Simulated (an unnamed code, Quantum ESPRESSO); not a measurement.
# Ta(110), 4 layers, one monolayer of F on longbridge sites against a metal electrode, part 5 of 6

Aim: potential against charge for Ta(110), 4 layers, one monolayer of F on longbridge sites facing a metal electrode, and the capacitance that follows.

Quantum ESPRESSO 7.5; plane-wave DFT, PBE, GBRV ultrasoft pseudopotentials; geometry by the unnamed code with PAW datasets.

So far. Step 8 (Ground state: charge 0.0465 e): The electrode's potential over the Fermi level goes from 8.885 to 12.639 eV, the far face's from 4.814 to 4.819 eV. Step 8 (Ground state: charge 0.0465 e): Gauss's law asks for a slope of 180.95 q/A = 1.086 eV/Å in the gap; the run gives 1.087.

### Step 10. SCF with pw.x: constant Fermi level -4.5 eV

GC-SCF turns the question round: the Fermi level is set (gcscf_mu, against the electrode) and the charge is found.

Input file mu0.in:

```
&control
  prefix = 'mu0'
  outdir = './out'
  pseudo_dir = './pseudo'
  calculation = 'scf'
  tprnfor = .true.
/
&system
  ibrav = 0
  nat = 5
  ntyp = 2
  ecutwfc = 40
  ecutrho = 200
  occupations = 'smearing'
  smearing = 'mv'
  degauss = 0.02
  assume_isolated = 'esm'
  esm_bc = 'bc3'
  lgcscf = .true.
  gcscf_mu = -4.5
  gcscf_conv_thr = 0.001
/
&electrons
  conv_thr = 1e-09
  mixing_beta = 0.2
  electron_maxstep = 160
  mixing_mode = 'TF'
  diagonalization = 'rmm-davidson'
  diago_rmm_conv = .false.
  diago_full_acc = .true.
/
ATOMIC_SPECIES
  Ta  180.9479  ta_pbe_v1.uspp.F.UPF
  F   18.9984  f_pbe_v1.4.uspp.F.UPF
CELL_PARAMETERS angstrom
  2.34052344570000 -1.65500000000000 0.00000000000000
  2.34052344570000 1.65500000000000 0.00000000000000
  0.00000000000000 0.00000000000000 25.02157033720000
ATOMIC_POSITIONS crystal
  Ta  0.000000000000 0.000000000000 -0.120834572124
  Ta  0.500000000000 0.500000000000 -0.027294342124
  Ta  0.000000000000 0.000000000000 0.065994421090
  Ta  0.500000000000 0.500000000000 0.159249998255
  F   0.000000000000 0.000000000000 0.218606213433
K_POINTS automatic
  10 10 1 0 0 0
```

Started as:

```sh
OMP_NUM_THREADS=1 mpirun -n 4 pw.x -nk 4 -in mu0.in > mu0.out
```

The log of the run:

```text
[banner, memory and clock lines left out]
Program PWSCF v.7.5 starts
[citation notice left out]

[...]
Message from routine iosys:
[...]
Message from routine setup:
[...]
bravais-lattice index     =            0
     lattice parameter (alat)  =       5.4170  a.u.
     unit-cell volume          =    1308.1338 (a.u.)^3
     number of atoms/cell      =            5
     number of atomic types    =            2
     number of electrons       =        59.00
     number of Kohn-Sham states=           36
     kinetic-energy cutoff     =      40.0000  Ry
     charge density cutoff     =     200.0000  Ry
     scf convergence threshold =      1.0E-09
     mixing beta               =       0.2000
     number of iterations used =            8  TF        mixing
     Exchange-correlation=  SLA  PW   PBX  PBC
                           (   1   4   3   4   0   0   0)

     Effective Screening Medium Method
     Boundary Conditions: Vacuum-Slab-Metal
     total charge in unit cell        =   0.0000
     grid points for fit at edges     =        4

     >>>>> Grand-Canonical SCF is activated <<<<<
     Initial Total Charge  =     0.000000 e
     Target Fermi Energy   =    -4.500000 eV
     Thr. of Fermi Energy  =     0.001000 eV
     Wave-shift of Kerker  =     0.400000 bohr^-1
     Wave-shift of Hartree =     1.500000 bohr^-1
     Mixing Rate of Fermi  =     0.050000

[...]
PseudoPot. # 1 for Ta read from file:
     ./pseudo/ta_pbe_v1.uspp.F.UPF
     Pseudo is Ultrasoft + core correction, Zval = 13.0
     Generated by new atomic code, or converted to UPF format
     Using radial grid of  921 points,  7 beta functions with:
                l(1) =   0
                l(2) =   0
                l(3) =   1
                l(4) =   1
                l(5) =   2
                l(6) =   2
                l(7) =   3
     Q(r) pseudized with  6 coefficients,  rinner =    1.300   1.300   1.300
                                                       1.300   1.300   1.300
                                                       1.300

     PseudoPot. # 2 for F  read from file:
     ./pseudo/f_pbe_v1.4.uspp.F.UPF
     Pseudo is Ultrasoft, Zval =  7.0
     Generated by new atomic code, or converted to UPF format
     Using radial grid of  799 points,  4 beta functions with:
                l(1) =   0
                l(2) =   0
                l(3) =   1
                l(4) =   1
     Q(r) pseudized with  8 coefficients,  rinner =    0.950   0.950   0.950

     atomic species   valence    mass     pseudopotential
     Ta               13.00   180.94790     Ta( 1.00)
     F                 7.00    18.99840     F ( 1.00)

      4 Sym. Ops. (no inversion) found

[...]
number of k points=    31  Marzari-Vanderbilt smearing, width (Ry)=  0.0200
[...]
Dense  grid:    62397 G-vectors     FFT dimensions: (  25,  25, 216)

     Smooth grid:    44595 G-vectors     FFT dimensions: (  24,  24, 192)

     Initial potential from superposition of free atoms

     starting charge      58.9956, renormalised to      59.0000

     negative rho (up, down):  3.760E-01 0.000E+00
     Starting wfcs are   56 randomized atomic wfcs

     Self-consistent Calculation

     iteration #  1     ecut=    40.00 Ry     beta= 0.20
     Davidson diagonalization with overlap
     ethr =  1.00E-05,  avg # of iterations = 30.6

     negative rho (up, down):  3.780E-01 0.000E+00

     total energy              =    -616.15472655 Ry
     estimated scf accuracy    <       0.21467355 Ry

     total charge of GC-SCF    =      -0.00999519 e
     the Fermi energy          =      -7.36557933 eV
                        (error :       2.86557933 eV)

     iteration #  2     ecut=    40.00 Ry     beta= 0.20
[...]
negative rho (up, down):  3.803E-01 0.000E+00

[...]
total energy              =    -616.12823175 Ry
     estimated scf accuracy    <       0.08548136 Ry

     total charge of GC-SCF    =      -0.01342446 e
     the Fermi energy          =      -4.96495139 eV
                        (error :       0.46495139 eV)

     iteration #  3     ecut=    40.00 Ry     beta= 0.20
     RMM-DIIS diagonalization
[...]
negative rho (up, down):  3.832E-01 0.000E+00

[...]
total energy              =    -616.10962175 Ry
     estimated scf accuracy    <       0.04397115 Ry

     total charge of GC-SCF    =      -0.00878511 e
     the Fermi energy          =      -4.18021161 eV
                        (error :       0.31978839 eV)

     iteration #  4     ecut=    40.00 Ry     beta= 0.20
     RMM-DIIS diagonalization
     c_bands:  1 eigenvalues not converged
     c_bands:  2 eigenvalues not converged
[...]
negative rho (up, down):  3.857E-01 0.000E+00

[...]
total energy              =    -616.09682127 Ry
     estimated scf accuracy    <       0.03674200 Ry

     total charge of GC-SCF    =      -0.00813037 e
     the Fermi energy          =      -4.62142825 eV
                        (error :       0.12142825 eV)

     iteration #  5     ecut=    40.00 Ry     beta= 0.20
[...]
negative rho (up, down):  3.889E-01 0.000E+00

[...]
total energy              =    -616.09451499 Ry
     estimated scf accuracy    <       0.00673106 Ry

     total charge of GC-SCF    =      -0.01262951 e
     the Fermi energy          =      -5.07683196 eV
                        (error :       0.57683196 eV)

     iteration #  6     ecut=    40.00 Ry     beta= 0.20
     RMM-DIIS diagonalization
[...]
negative rho (up, down):  3.901E-01 0.000E+00

[...]
total energy              =    -616.10352866 Ry
     estimated scf accuracy    <       0.00935971 Ry

     total charge of GC-SCF    =      -0.00863505 e
     the Fermi energy          =      -3.55456728 eV
                        (error :       0.94543272 eV)

[...]
iteration # 30     ecut=    40.00 Ry     beta= 0.20
[...]
negative rho (up, down):  3.923E-01 0.000E+00

[...]
total energy              =    -616.11213116 Ry
     estimated scf accuracy    <          3.9E-09 Ry

     total charge of GC-SCF    =      -0.00419819 e
     the Fermi energy          =      -4.49947333 eV
                        (error :       0.00052667 eV)

     iteration # 31     ecut=    40.00 Ry     beta= 0.20
     RMM-DIIS diagonalization
[...]
negative rho (up, down):  3.924E-01 0.000E+00

[...]
total energy              =    -616.11210266 Ry
     estimated scf accuracy    <          2.8E-09 Ry

     total charge of GC-SCF    =      -0.00418294 e
     the Fermi energy          =      -4.49955253 eV
                        (error :       0.00044747 eV)

     iteration # 32     ecut=    40.00 Ry     beta= 0.20
     RMM-DIIS diagonalization
[...]
negative rho (up, down):  3.924E-01 0.000E+00

[...]
total energy              =    -616.11206944 Ry
     estimated scf accuracy    <          3.5E-09 Ry

     total charge of GC-SCF    =      -0.00414325 e
     the Fermi energy          =      -4.49974219 eV
                        (error :       0.00025781 eV)

     iteration # 33     ecut=    40.00 Ry     beta= 0.20
     RMM-DIIS diagonalization
     c_bands:  1 eigenvalues not converged
[...]
negative rho (up, down):  3.924E-01 0.000E+00

[...]
End of self-consistent calculation

          k = 0.0000 0.0000 0.0000 (  5657 PWs)   bands (ev):

   -72.7526 -72.0579 -71.6799 -71.6124 -39.4780 -38.9136 -38.8086 -38.6265
   -38.3388 -38.1759 -37.9616 -37.8710 -37.8333 -37.6876 -37.6679 -37.6112
   -29.6081 -12.5117 -11.6586 -10.9389 -10.3067  -9.8786  -9.1002  -8.0502
    -6.2052  -5.7133  -4.9513  -4.8511  -4.5840  -4.1366  -3.9832  -3.7795
    -3.3075  -2.1615  -1.9813  -1.1968

          k = 0.0612 0.0866 0.0000 (  5639 PWs)   bands (ev):

   -72.7472 -72.0525 -71.6736 -71.6084 -39.4609 -38.9706 -38.7896 -38.6679
   -38.3527 -38.2047 -38.0028 -37.9396 -37.8053 -37.7477 -37.6958 -37.6442
   -29.5841 -12.3133 -11.4056 -11.0459 -10.0655  -9.9691  -8.7830  -7.8540
    -6.0954  -5.6610  -4.9810  -4.9396  -4.7027  -4.2282  -4.1164  -3.8362
    -3.2290  -2.3751  -1.8012  -1.4529

[...]
the Fermi energy is    -4.4998 ev

!    total energy              =    -616.11206398 Ry
     estimated scf accuracy    <          9.0E-10 Ry

!    total charge of GC-SCF    =      -0.00408748 e
     smearing contrib. (-TS)   =       0.00203283 Ry
     internal energy E=F+TS    =    -616.11409681 Ry

     The total energy is F=E-TS. E is the sum of the following terms:
     one-electron contribution =  -58202.52177250 Ry
     hartree contribution      =   29084.29397769 Ry
     xc contribution           =    -178.18891411 Ry
     ewald contribution        =   28680.30126020 Ry
     pot.stat. contrib. (-muN) =       0.00135191 Ry

     convergence has been achieved in  33 iterations

     negative rho (up, down):  3.924E-01 0.000E+00

     Forces acting on atoms (cartesian axes, Ry/au):

     atom    1 type  1   force =     0.00000000    0.00000000    0.01584804
     atom    2 type  1   force =     0.00000000    0.00000000   -0.01475441
     atom    3 type  1   force =     0.00000000    0.00000000   -0.00087881
     atom    4 type  1   force =     0.00000000    0.00000000   -0.00156687
     atom    5 type  2   force =     0.00000000    0.00000000    0.00120287

     Total force =     0.021761     Total SCF correction =     0.000383

[...]
```

Read from the output:

```
Fermi energy                                                   : -4.500 eV
charge found by GC-SCF                                         : -0.004087 e
vacuum line at the lower end of the cell, over the Fermi level : 4.817 eV
slope of the potential above                                   : -0.09553 eV/Å
vacuum line at the upper end of the cell, over the Fermi level : 4.500 eV
```

The potential energy, planar mean oscillates, so the rows of the table below give means over windows of 2.26 Å about each position, cut where the curve ends. Its maxima inside the range that stand out by 2 % of the span (Å: eV): -1.9: -1.26, 0.5: -1.22, 2.8: -1.30, 5.0: -5.51, 7.2: 4.98. Its minima: -3.2: -7.91, -0.7: -7.70, 1.7: -7.61, 4.3: -9.04, 5.4: -7.50.

Electrostatic potential energy of an electron; zero at the Fermi level. Table of potential energy, planar mean by z; means over each step:

| z (Å) | potential energy, planar mean (eV) |
| --- | --- |
| -11.38 | 4.82 |
| -9.12 | 4.82 |
| -6.86 | 4.79 |
| -4.60 | 1.13 |
| -2.34 | -5.37 |
| -0.08 | -5.27 |
| 2.18 | -5.32 |
| 4.44 | -7.50 |
| 6.70 | 3.33 |
| 8.96 | 4.84 |
| 11.22 | 4.62 |

Gauss's law asks for a slope of 180.95 q/A = -0.095 eV/Å in the gap; the run gives -0.096.

### Step 11. SCF with pw.x: constant Fermi level -5.0 eV

mu1.in is the input of step 10 with these lines changed:

```diff
@@ -1,3 +1,3 @@
 &control
-  prefix = 'mu0'
+  prefix = 'mu1'
   outdir = './out'
@@ -19,3 +19,3 @@
   lgcscf = .true.
-  gcscf_mu = -4.5
+  gcscf_mu = -5.0
   gcscf_conv_thr = 0.001
```

Started as:

```sh
OMP_NUM_THREADS=1 mpirun -n 4 pw.x -nk 4 -in mu1.in > mu1.out
```

The log of the run:

```text
[banner, memory and clock lines left out]
Program PWSCF v.7.5 starts
[...]
Message from routine iosys:
[...]
Message from routine setup:
[...]
number of electrons       =        59.00
     number of Kohn-Sham states=           36
     kinetic-energy cutoff     =      40.0000  Ry
     charge density cutoff     =     200.0000  Ry
[...]
number of k points=    31  Marzari-Vanderbilt smearing, width (Ry)=  0.0200
[...]
Dense  grid:    62397 G-vectors     FFT dimensions: (  25,  25, 216)
[...]
negative rho (up, down):  3.760E-01 0.000E+00
     Starting wfcs are   56 randomized atomic wfcs
[...]
negative rho (up, down):  3.780E-01 0.000E+00
[...]
estimated scf accuracy    <       0.21587424 Ry
[...]
the Fermi energy          =      -7.39057933 eV
[...]
negative rho (up, down):  3.801E-01 0.000E+00
[...]
estimated scf accuracy    <       0.08463464 Ry
[...]
the Fermi energy          =      -5.42361623 eV
[...]
negative rho (up, down):  3.831E-01 0.000E+00
[...]
estimated scf accuracy    <       0.04263204 Ry
[...]
the Fermi energy          =      -4.44228684 eV
[...]
negative rho (up, down):  3.854E-01 0.000E+00
[...]
estimated scf accuracy    <       0.06701765 Ry
[...]
the Fermi energy          =      -6.18728947 eV
[...]
negative rho (up, down):  3.886E-01 0.000E+00
[...]
estimated scf accuracy    <       0.00735599 Ry
[...]
the Fermi energy          =      -5.61961849 eV
[...]
negative rho (up, down):  3.901E-01 0.000E+00
[...]
estimated scf accuracy    <       0.00762948 Ry
[...]
the Fermi energy          =      -4.18219881 eV
[...]
negative rho (up, down):  3.911E-01 0.000E+00
[...]
estimated scf accuracy    <       0.00099173 Ry
[...]
the Fermi energy          =      -5.06357316 eV
[...]
negative rho (up, down):  3.924E-01 0.000E+00
[...]
estimated scf accuracy    <       0.00065694 Ry
[...]
the Fermi energy          =      -5.09612418 eV
[...]
negative rho (up, down):  3.926E-01 0.000E+00
[...]
estimated scf accuracy    <       0.00026046 Ry
[...]
the Fermi energy          =      -4.99415655 eV
[...]
negative rho (up, down):  3.924E-01 0.000E+00
[...]
estimated scf accuracy    <       0.00012436 Ry
[...]
the Fermi energy          =      -5.02857929 eV
[...]
negative rho (up, down):  3.921E-01 0.000E+00
[...]
estimated scf accuracy    <       0.00006491 Ry
[...]
the Fermi energy          =      -5.01184197 eV
[...]
negative rho (up, down):  3.920E-01 0.000E+00
[...]
estimated scf accuracy    <       0.00003046 Ry
[...]
the Fermi energy          =      -4.99994215 eV
[...]
negative rho (up, down):  3.919E-01 0.000E+00
[...]
estimated scf accuracy    <       0.00001255 Ry
[...]
the Fermi energy          =      -4.99652125 eV
[...]
negative rho (up, down):  3.918E-01 0.000E+00
[...]
estimated scf accuracy    <       0.00000951 Ry
[...]
the Fermi energy          =      -4.99130000 eV
[...]
negative rho (up, down):  3.918E-01 0.000E+00
[...]
estimated scf accuracy    <       0.00000328 Ry
[...]
the Fermi energy          =      -4.99097312 eV
[...]
negative rho (up, down):  3.918E-01 0.000E+00
[...]
estimated scf accuracy    <       0.00000250 Ry
[...]
the Fermi energy          =      -4.99514672 eV
[...]
negative rho (up, down):  3.919E-01 0.000E+00
[...]
estimated scf accuracy    <       0.00000121 Ry
[...]
the Fermi energy          =      -4.99245590 eV
[...]
negative rho (up, down):  3.919E-01 0.000E+00
[...]
estimated scf accuracy    <       0.00000075 Ry
[...]
the Fermi energy          =      -4.99507829 eV
[...]
negative rho (up, down):  3.919E-01 0.000E+00
[...]
estimated scf accuracy    <       0.00000042 Ry
[...]
the Fermi energy          =      -4.99555007 eV
[...]
negative rho (up, down):  3.919E-01 0.000E+00
[...]
estimated scf accuracy    <       0.00000056 Ry
[...]
the Fermi energy          =      -4.99832434 eV
[...]
negative rho (up, down):  3.919E-01 0.000E+00
[...]
estimated scf accuracy    <       0.00000029 Ry
[...]
the Fermi energy          =      -4.99582225 eV
[...]
negative rho (up, down):  3.919E-01 0.000E+00
[...]
estimated scf accuracy    <       0.00000016 Ry
[...]
the Fermi energy          =      -4.99735693 eV
[...]
negative rho (up, down):  3.919E-01 0.000E+00
[...]
estimated scf accuracy    <       0.00000010 Ry
[...]
the Fermi energy          =      -4.99711111 eV
[...]
negative rho (up, down):  3.920E-01 0.000E+00
[...]
estimated scf accuracy    <       0.00000006 Ry
[...]
the Fermi energy          =      -4.99815588 eV
[...]
negative rho (up, down):  3.921E-01 0.000E+00
[...]
estimated scf accuracy    <       0.00000004 Ry
[...]
the Fermi energy          =      -4.99821519 eV
[...]
negative rho (up, down):  3.922E-01 0.000E+00
[...]
estimated scf accuracy    <       0.00000002 Ry
[...]
the Fermi energy          =      -4.99872465 eV
[...]
negative rho (up, down):  3.923E-01 0.000E+00
[...]
estimated scf accuracy    <       0.00000002 Ry
[...]
the Fermi energy          =      -4.99904669 eV
[...]
negative rho (up, down):  3.923E-01 0.000E+00
[...]
estimated scf accuracy    <          7.8E-09 Ry
[...]
the Fermi energy          =      -4.99924155 eV
[...]
negative rho (up, down):  3.924E-01 0.000E+00
[...]
estimated scf accuracy    <          6.6E-09 Ry
[...]
the Fermi energy          =      -4.99926232 eV
[...]
negative rho (up, down):  3.924E-01 0.000E+00
[...]
estimated scf accuracy    <          4.1E-09 Ry
[...]
the Fermi energy          =      -4.99971786 eV
[...]
negative rho (up, down):  3.924E-01 0.000E+00
[...]
estimated scf accuracy    <          4.0E-09 Ry
[...]
the Fermi energy          =      -4.99963162 eV
[...]
negative rho (up, down):  3.924E-01 0.000E+00
[...]
estimated scf accuracy    <          1.2E-09 Ry
[...]
the Fermi energy          =      -4.99977995 eV
[...]
negative rho (up, down):  3.925E-01 0.000E+00
[...]
the Fermi energy is    -4.9998 ev
!    total energy              =    -616.11197102 Ry
     estimated scf accuracy    <          8.4E-10 Ry
!    total charge of GC-SCF    =      -0.00096261 e
     smearing contrib. (-TS)   =       0.00203070 Ry
     internal energy E=F+TS    =    -616.11400173 Ry
[...]
one-electron contribution =  -58200.35877708 Ry
     hartree contribution      =   29082.12939781 Ry
     xc contribution           =    -178.18623641 Ry
     ewald contribution        =   28680.30126020 Ry
[...]
convergence has been achieved in  33 iterations
     negative rho (up, down):  3.925E-01 0.000E+00
[...]
Total force =     0.021681     Total SCF correction =     0.000105
[...]
```

This step gave:

| Quantity | Value |
| --- | --- |
| Fermi energy | -5.000 eV |
| charge found by GC-SCF | -9.63e-4 e |
| vacuum line at the lower end of the cell, over the Fermi level | 4.813 eV |
| slope of the potential above | -0.02245 eV/Å |
| vacuum line at the upper end of the cell, over the Fermi level | 5.000 eV |

Gauss's law asks for a slope of 180.95 q/A = -0.022 eV/Å in the gap; the run gives -0.022.

(Continued in part 6 of 6.)

[Logs are printed without paths, hosts, clocks, repeated set-up lines and the standing remarks that a program may print on its own settings, such as how far it seeks lower states.]

[Hosts, paths, dates, database ids (printed as entryN), source tags and the programs' standing remarks are cut or masked in the printed files.]

[Maps of the electrostatic potential energy from the unnamed code leave out the sawtooth potential of an applied field or a dipole correction, so their vacuum need not be flat; planar profiles and work functions include it.]
